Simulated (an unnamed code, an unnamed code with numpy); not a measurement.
# Band extrema and thermoelectric coefficients of Si (3C polytype, cell built by hand), part 2 of 3

Wanted: the gap, valleys, effective masses and constant-relaxation-time transport of Si (3C polytype, cell built by hand).

unnamed code; DFT r2SCAN, scalar-relativistic, plane waves, PAW; PAW set soft_1.

So far, gap on the ground-state mesh (eV): step 2 (a first look on a coarse mesh) 0.904; step 3 (relaxing cell and atoms, k-mesh 8×8×8, smearing width 0.02 eV) 0.812. The relaxed cell has a = 5.444 Å (conventional setting).

### 5. Band mesh and path

Transport needs the bands over the whole zone. They are solved at fixed density on 18×18×18 points, with empty bands.

Contents of input.yaml:

```yaml
crystal:
  lattice:
    - [0.0, 2.7220389648, 2.7220389648]
    - [2.7220389648, 0.0, 2.7220389648]
    - [2.7220389648, 2.7220389648, 0.0]
  atoms:
    - { symbol: Si, position: [0.75, 0.75, 0.75] }
    - { symbol: Si, position: [0.5, 0.5, 0.5] }
kpoints:
  mp_grid: { grid: [8, 8, 8] }
  band_path:
    path:
      - [[0.0, 0.0, 0.0], [0.5, 0.0, 0.5], [0.625, 0.25, 0.625]]
      - [[0.375, 0.375, 0.75], [0.0, 0.0, 0.0], [0.5, 0.5, 0.5], [0.5, 0.25, 0.75], [0.5, 0.0, 0.5]]
    npoints: 8
hamiltonian:
  xc: r2scan
  pseudopotentials: { kind: paw, paw: { folder: soft_1 } }
scf:
  occupations: { method: gaussian, width: 0.01 }
  n_extra_bands: 8
output:
  eigenvalues: true
  boltztrap: { nscf_kmesh: [18, 18, 18] }
checkpoint:
  read: start.run
  write: ck
  compress: false
  write_wavefunctions: false
  write_every: 100000
```

Run with:

```
$ dft run input.yaml --threads 4 --pin off --max-ram 9216MiB --backend cpu --events-out ev --progress --plain --runs-dir out
```

Numbers of over 12 decimals in the logs are rounded to 6 here.

The program printed:

```text
[...]
Crystal: 2 atoms, lattice volume = 40.338 Å³
Basis set: ecut = 500 eV, 965 PW (Γ), exchange–correlation on 120×120×120 points (64 copies of the dense FFT grid, shifted against one another)
Bands: 12, of which v1, the nominal top of the filled ones, is band 4 counted from 1 (3 counted from 0)
Symmetry: 48 space group operations
[...]
k-points: 29 of 512
[...]
SCF iter   2: F=-1278.129606 eV  HF=-1278.129606 eV  |F-HF|=9.09e-13  |Δ(HF+E_count)|=   3.09e-9  Δρ=7.64e-8  dr2=1.38e-12  dr2_τ=7.32e-14  ethr=1.00e-12  ⟨swp⟩=5.0  Hψ=1408  notcnv=0
SCF 1 converged in 2 iterations: F = -1278.129606 eV  dr2 = 1.38e-12
[...]
NSCF: frozen V_eff on 50 k-points
[...]
SCF converged after 2 iterations
Free energy (F): -1278.129606 eV
[...]
Internal energy: -1278.129606 eV  (E = F + TS)
E sigma→0 (E₀):  -1278.129606 eV
Fermi energy:    6.475138 eV
[...]
--- Band table (eV; the first three rows and the last of 29) ---
  k-point 0: bands = [-6.4183, 6.0693, 6.0693, 6.0693, 8.8070, 8.8070, 8.8070, 9.9559, ... 4 higher]
  k-point 1: bands = [-6.2047, 4.4307, 5.7644, 5.7644, 8.8372, 9.2547, 9.2547, 11.2715, ... 4 higher]
  k-point 2: bands = [-5.5819, 2.0035, 5.2655, 5.2655, 8.3992, 9.8064, 9.8064, 13.5538, ... 4 higher]
  k-point 28: bands = [-1.9073, -1.9073, 2.0646, 2.0646, 10.6588, 10.6588, 11.4553, 11.4553, ... 4 higher]
```

The job ended after 4.7 s (4 threads of Intel Xeon at 2.50GHz (Skylake/Cascade Lake), shared host; peak memory 0.4 GiB).

Electronic bands along the path, in eV, zero at the Fermi level of the run; v1 is the highest filled band, c1 the lowest empty one:

| point | v3 | v2 | v1 | c1 | c2 | c3 | c4 |
| --- | --- | --- | --- | --- | --- | --- | --- |
| Γ | -0.41 | -0.41 | -0.41 | 2.33 | 2.33 | 2.33 | 3.48 |
| halfway | -4.03 | -2.39 | -2.39 | 0.92 | 3.03 | 5.71 | 5.71 |
| X | -8.55 | -3.41 | -3.41 | 0.52 | 0.52 | 10.39 | 10.39 |
| halfway | -8.40 | -4.09 | -3.29 | 0.65 | 1.68 | 9.23 | 9.69 |
| U | -7.93 | -4.87 | -2.96 | 1.02 | 4.05 | 7.53 | 8.13 |
| jump to K | -7.93 | -4.87 | -2.96 | 1.02 | 4.05 | 7.53 | 8.13 |
| halfway | -4.75 | -3.30 | -1.19 | 2.84 | 3.66 | 4.05 | 5.74 |
| Γ | -0.41 | -0.41 | -0.41 | 2.33 | 2.33 | 2.33 | 3.48 |
| halfway | -4.47 | -1.21 | -1.21 | 1.92 | 3.33 | 3.33 | 7.08 |
| L | -7.65 | -1.68 | -1.68 | 1.44 | 3.17 | 3.17 | 7.90 |
| halfway | -7.46 | -3.98 | -2.67 | 2.96 | 2.99 | 5.90 | 7.17 |
| W | -8.38 | -4.41 | -4.41 | 4.18 | 4.18 | 4.98 | 4.98 |
| halfway | -8.47 | -3.97 | -3.97 | 1.81 | 1.81 | 7.95 | 7.95 |
| X | -8.55 | -3.41 | -3.41 | 0.52 | 0.52 | 10.39 | 10.39 |

The electronic bands as a text plot (rows in eV, shown from -8.4 to 3.5 only):

```
    3.2 |+    ++         +       ++   ++   ++++++++++ +++   +
    2.7 | +                     ++++++   ++          ++
    2.2 |++     ++      +     ++     +++++++        +
    1.7 |  ++          +    ++              ++++  ++         +
    1.3 |    +    +       ++                    ++            +
    0.8 |     ++++ +++++++                                     ++
    0.3 |         +++
   -0.2 |*                           ***
   -0.7 | *                      *****  ****
   -1.2 |  **                   *    *      ***
   -1.7 |  ***                **   **          ******
   -2.2 |     **            **   ****    **       ** *
   -2.7 |    *  **         *                        * *
   -3.2 |         *********     *          *         * *
   -3.7 |             *          **                     *     ***
   -4.2 |     **       **     **                      *  *****
   -4.7 |                ** **  *           *          ***
   -5.2 |       **         *
   -5.7 |                     **             **
   -6.2 |         *
   -6.7 |                   **                 *
   -7.2 |                  *                    *
   -7.7 |          **                            ********
   -8.2 |              ****                              ***
         Γ           X  U|K            Γ         L        W     X
```

The path shows an indirect gap of 0.78 eV (valence top at Γ, conduction bottom between Γ and X). The least direct gap is 2.74 eV.

### 6. Search between mesh points

An extremum need not lie on a mesh point. Small steps around each candidate give slope and curvature, and a Newton step moves towards the true extremum.

input.yaml, the sections that differ from step 5:

```yaml
kpoints:
  mp_grid: { grid: [8, 8, 8] }
output:
  eigenvalues: true
  eigenstates:
    kpoints:
      - [0.0, 0.444444444, 0.444444444]
      - [0.0, 0.468500706, 0.468500706]
      - [0.024056261, 0.444444444, 0.468500706]
      - [0.024056261, 0.468500706, 0.444444444]
      - [0.017010345, 0.46145479, 0.478465135]
      - [-0.017010345, 0.46145479, 0.444444444]
      - [0.017010345, 0.478465135, 0.46145479]
      - [-0.017010345, 0.444444444, 0.46145479]
      - [0.034020691, 0.46145479, 0.46145479]
      - [0.0, 0.427434099, 0.46145479]
      - [0.0, 0.420388183, 0.420388183]
      - [-0.024056261, 0.444444444, 0.420388183]
      - [-0.024056261, 0.420388183, 0.444444444]
      - [-0.017010345, 0.427434099, 0.410423754]
      - [0.017010345, 0.427434099, 0.444444444]
      - [-0.017010345, 0.410423754, 0.427434099]
      - [0.017010345, 0.444444444, 0.427434099]
      - [-0.034020691, 0.427434099, 0.427434099]
      - [0.0, 0.46145479, 0.427434099]
# crystal, hamiltonian, scf, checkpoint: as in step 5
```

The program printed:

```text
[...]
Crystal: 2 atoms, lattice volume = 40.338 Å³
Basis set: ecut = 500 eV, 965 PW (Γ), exchange–correlation on 120×120×120 points (64 copies of the dense FFT grid, shifted against one another)
Bands: 12, of which v1, the nominal top of the filled ones, is band 4 counted from 1 (3 counted from 0)
Symmetry: 48 space group operations
[...]
k-points: 29 of 512
[...]
SCF iter   2: F=-1278.129606 eV  HF=-1278.129606 eV  |F-HF|=9.09e-13  |Δ(HF+E_count)|=   3.09e-9  Δρ=7.64e-8  dr2=1.38e-12  dr2_τ=7.32e-14  ethr=1.00e-12  ⟨swp⟩=5.0  Hψ=1408  notcnv=0
SCF 1 converged in 2 iterations: F = -1278.129606 eV  dr2 = 1.38e-12
[...]
SCF converged after 2 iterations
Free energy (F): -1278.129606 eV
[...]
Internal energy: -1278.129606 eV  (E = F + TS)
E sigma→0 (E₀):  -1278.129606 eV
Fermi energy:    6.475138 eV
[...]
--- Band table (eV; the first three rows and the last of 29) ---
  k-point 0: bands = [-6.4183, 6.0693, 6.0693, 6.0693, 8.8070, 8.8070, 8.8070, 9.9559, ... 4 higher]
  k-point 1: bands = [-6.2047, 4.4307, 5.7644, 5.7644, 8.8372, 9.2547, 9.2547, 11.2715, ... 4 higher]
  k-point 2: bands = [-5.5819, 2.0035, 5.2655, 5.2655, 8.3992, 9.8064, 9.8064, 13.5538, ... 4 higher]
  k-point 28: bands = [-1.9073, -1.9073, 2.0646, 2.0646, 10.6588, 10.6588, 11.4553, 11.4553, ... 4 higher]
```

The job ended after 2.2 s (4 threads; peak memory 0.37 GiB).

### 7. Locating the extrema

input.yaml, the sections that differ from step 6:

```yaml
output:
  eigenvalues: true
  eigenstates:
    kpoints:
      - [0.0, 0.421773745, 0.421773745]
      - [0.0, 0.429792498, 0.429792498]
      - [0.008018754, 0.421773745, 0.429792498]
      - [0.008018754, 0.429792498, 0.421773745]
      - [0.005670115, 0.42744386, 0.433113975]
      - [-0.005670115, 0.42744386, 0.421773745]
      - [0.005670115, 0.433113975, 0.42744386]
      - [-0.005670115, 0.421773745, 0.42744386]
      - [0.01134023, 0.42744386, 0.42744386]
      - [0.0, 0.41610363, 0.42744386]
      - [0.0, 0.413754991, 0.413754991]
      - [-0.008018754, 0.421773745, 0.413754991]
      - [-0.008018754, 0.413754991, 0.421773745]
      - [-0.005670115, 0.41610363, 0.410433514]
      - [0.005670115, 0.41610363, 0.421773745]
      - [-0.005670115, 0.410433514, 0.41610363]
      - [0.005670115, 0.421773745, 0.41610363]
      - [-0.01134023, 0.41610363, 0.41610363]
      - [0.0, 0.42744386, 0.41610363]
# crystal, kpoints, hamiltonian, scf, checkpoint: as in step 6
```

The program printed:

```text
[...]
Crystal: 2 atoms, lattice volume = 40.338 Å³
Basis set: ecut = 500 eV, 965 PW (Γ), exchange–correlation on 120×120×120 points (64 copies of the dense FFT grid, shifted against one another)
Bands: 12, of which v1, the nominal top of the filled ones, is band 4 counted from 1 (3 counted from 0)
Symmetry: 48 space group operations
[...]
k-points: 29 of 512
[...]
Fermi energy:    6.475138 eV
[...]
--- Band table (eV; the first three rows and the last of 29) ---
  k-point 0: bands = [-6.4183, 6.0693, 6.0693, 6.0693, 8.8070, 8.8070, 8.8070, 9.9559, ... 4 higher]
  k-point 1: bands = [-6.2047, 4.4307, 5.7644, 5.7644, 8.8372, 9.2547, 9.2547, 11.2715, ... 4 higher]
  k-point 2: bands = [-5.5819, 2.0035, 5.2655, 5.2655, 8.3992, 9.8064, 9.8064, 13.5538, ... 4 higher]
  k-point 28: bands = [-1.9073, -1.9073, 2.0646, 2.0646, 10.6588, 10.6588, 11.4553, 11.4553, ... 4 higher]
[key lines of the parts left out:]
SCF converged after 2 iterations
Free energy (F): -1278.129606 eV
```

Run time: 2.3 s. Hardware: 4 threads; peak memory 0.37 GiB; 5.5 s of CPU time.

### 8. Curvature at the band edges

The curvature is taken from levels at small steps around each extremum, in 13 directions and at two step lengths.

input.yaml, the sections that differ from step 7:

```yaml
output:
  eigenvalues: true
  eigenstates:
    kpoints:
      - [0.0, 0.418736597, 0.418736597]
      - [0.0, 0.422202405, 0.422202405]
      - [0.003465808, 0.418736597, 0.422202405]
      - [0.003465808, 0.422202405, 0.418736597]
      - [0.002450696, 0.421187293, 0.423637989]
      - [-0.002450696, 0.421187293, 0.418736597]
      - [0.002450696, 0.423637989, 0.421187293]
      - [-0.002450696, 0.418736597, 0.421187293]
      [... 98 more points cut here ...]
# crystal, kpoints, hamiltonian, scf, checkpoint: as in step 7
```

The program printed:

```text
[...]
Crystal: 2 atoms, lattice volume = 40.338 Å³
Basis set: ecut = 500 eV, 965 PW (Γ), exchange–correlation on 120×120×120 points (64 copies of the dense FFT grid, shifted against one another)
Bands: 12, of which v1, the nominal top of the filled ones, is band 4 counted from 1 (3 counted from 0)
Symmetry: 48 space group operations
[...]
k-points: 29 of 512
[...]
SCF iter   2: F=-1278.129606 eV  HF=-1278.129606 eV  |F-HF|=9.09e-13  |Δ(HF+E_count)|=   3.09e-9  Δρ=7.64e-8  dr2=1.38e-12  dr2_τ=7.32e-14  ethr=1.00e-12  ⟨swp⟩=5.0  Hψ=1408  notcnv=0
SCF 1 converged in 2 iterations: F = -1278.129606 eV  dr2 = 1.38e-12
[...]
SCF converged after 2 iterations
Free energy (F): -1278.129606 eV
[...]
Internal energy: -1278.129606 eV  (E = F + TS)
E sigma→0 (E₀):  -1278.129606 eV
Fermi energy:    6.475138 eV
[...]
--- Band table (eV; the first three rows and the last of 29) ---
  k-point 0: bands = [-6.4183, 6.0693, 6.0693, 6.0693, 8.8070, 8.8070, 8.8070, 9.9559, ... 4 higher]
  k-point 1: bands = [-6.2047, 4.4307, 5.7644, 5.7644, 8.8372, 9.2547, 9.2547, 11.2715, ... 4 higher]
  k-point 2: bands = [-5.5819, 2.0035, 5.2655, 5.2655, 8.3992, 9.8064, 9.8064, 13.5538, ... 4 higher]
  k-point 28: bands = [-1.9073, -1.9073, 2.0646, 2.0646, 10.6588, 10.6588, 11.4553, 11.4553, ... 4 higher]
```

The job ended after 3.2 s (4 threads; peak memory 0.38 GiB; 9.3 s of CPU time).

This step gave:

- gap: 0.7713 eV
- least direct gap at the extrema: 2.738 eV

Principal masses from central differences at 0.008 and 0.03 1/Å; none where several bands meet, where no mass tensor could be fitted or where the gap at the point is too small for a parabola. Band extrema:

| band | point | k1 | k2 | k3 | valleys in the zone | degeneracy | E - E_VBM (eV) | direct gap there (eV) | m1 (m_e) | m2 (m_e) | m3 (m_e) | DOS mass of one valley (m_e) | conductivity mass (m_e) | non-parabolicity (1/eV) |
| --- | --- | --- | --- | --- | --- | --- | --- | --- | --- | --- | --- | --- | --- | --- |
| conduction | Γ-X 0.84 | 0 | 0.4187 | 0.4187 | 6 | 1 | 0.7713 | 3.663 | 0.191 | 0.191 | 0.934 | 0.324 | 0.26 | - |
| valence | Γ | 0 | 0 | 0 | 1 | 3 | 0 | 2.738 | - | - | - | - | - | - |

Cartesian directions of the cell. Directional masses, by row:

| band | point | branch from the edge | offset from the edge (eV) | m along 100 (m_e) | m along 010 (m_e) | m along 001 (m_e) | m along 110 (m_e) | m along 101 (m_e) | m along 011 (m_e) | m along 111 (m_e) |
| --- | --- | --- | --- | --- | --- | --- | --- | --- | --- | --- |
| conduction | Γ-X 0.84 | 1 | 0 | 0.934 | 0.191 | 0.191 | 0.317 | 0.317 | 0.191 | 0.26 |
| valence | Γ | 1 | 0 | 0.252 | 0.252 | 0.252 | 2.45 | 2.45 | 2.45 | 0.63 |
| valence | Γ | 2 | 0 | 0.252 | 0.252 | 0.252 | 0.252 | 0.252 | 0.252 | 0.63 |
| valence | Γ | 3 | 0 | 0.172 | 0.172 | 0.172 | 0.107 | 0.107 | 0.107 | 0.0947 |

Band alignment, in eV, zero at the valence-band maximum:

|  | energy (eV) |
| --- | --- |
| conduction Γ-X 0.84 | 0.77 |
| valence Γ | 0.00 |
| valence Γ | 0.00 |
| valence Γ | 0.00 |

The refined gap is 0.771 eV, 41 meV under the value on the ground-state mesh, which misses an extremum. The valence top is threefold here, which spin–orbit coupling would split.

### 9. Boltzmann transport at constant relaxation time

The bands are interpolated by star functions and summed on a fine mesh. With rigid bands and one relaxation time τ, the Seebeck coefficient is free of τ and the conductivities scale with it.

This step: DFT r2SCAN, scalar-relativistic, plane waves, PAW; PAW set soft_1 (unnamed code with numpy post-processing).

Numbers from this step:

* hole density-of-states mass at 300 K: 0.903 m_e, all valleys
* electron density-of-states mass at 300 K: 1.07 m_e, all valleys; rough where light
* gap used: 0.7713 eV

(Part 2 of 3 ends here.)

[Launcher and loader lines and one remark on files are left out of these logs.]

[Logs are printed without paths, hosts, clocks, repeated set-up lines and the standing remarks that a program may print on its own settings, such as how far it seeks lower states.]

[Hosts, paths, dates, database ids (printed as entryN), source tags and the programs' standing remarks are cut or masked in the printed files.]
